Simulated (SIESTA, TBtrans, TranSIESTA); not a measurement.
## Ti chain with two Mg atoms in line: current against bias, fitted and tested on a withheld row

System: Ti chain with two Mg atoms in line, 12 Ti and 2 Mg in the cell. Cell as run: a = 9.000, b = 9.000, c = 33.559 Å, angles 90.0, 90.0, 90.0°, 14 atoms.

Method: PBE, numerical atomic orbitals (SZP), PseudoDojo norm-conserving files converted to PSML; open system by non-equilibrium Green functions (SIESTA 5.4.2, TranSIESTA 5.4.2 and TBtrans 5.4.2). The geometry stands as built, unrelaxed; at zero bias the first case bears forces up to 3.6 eV/Å on atoms away from the electrode layers. No spin polarisation was allowed, although thin structures of Ti can carry moments.

Current through one cell, both spins, from the zero-bias transmission.

Results; the value marked ? is withheld:

```tsv
bias (V)	current (μA)
0	0.0
0.25	19.1
0.5	38.9
0.75	61.6
1	?
1.25	109.7
1.5	126.2
```

Q: Fit the rows given and predict the current at bias = 1 V.

**Law.** With a transmission fixed at zero bias and a window split evenly, the current is odd in the bias: the first term is the conductance and the next ones follow the change of the transmission across the window. In symbols, I = c1 V + c3 V³ + c5 V⁵, with current in μA.

**Fit.** Least squares on 5 rows gives c1 = 73.751, c3 = 18.709 and c5 = -6.2608.

```tsv
bias (V)	computed	fit	computed − fit
0.25	19.1	18.72	0.38
0.5	38.9	39.02	-0.12
0.75	61.6	61.72	-0.12
1.25	109.7	109.62	0.08
1.5	126.2	126.23	-0.03
```

In this fit the linear term is a conductance of 0.952 G₀ (G₀ = 77.48 μS).

**Prediction.** At bias = 1 V the law predicts 86.20 μA. The computed value is 90.3 μA, 4.10 above the prediction (4.8 % of it). The row lies between fitted rows, so this is an interpolation. The miss is 22 times the rms residual of the fit, 0.19.

So the prediction fails: the law follows the fitted rows but not this one.

Measured cost of this study's runs, whether or not they are used above (TBtrans, transmission, PBE, MgTi6, 14 atoms, k-mesh 1×1×2, basis SZP, transverse mesh 1×1): 6 runs, 1.3 s each, on 4 MPI ranks of Arm Neoverse V1, shared host.

Each time is that of one step. Some steps read the files of earlier runs, which need not all be listed here.

[Logs are printed without paths, hosts, clocks, repeated set-up lines and the standing remarks that a program may print on its own settings, such as how far it seeks lower states.]

[Hosts, paths, dates, database ids (printed as entryN), source tags and the programs' standing remarks are cut or masked in the printed files.]
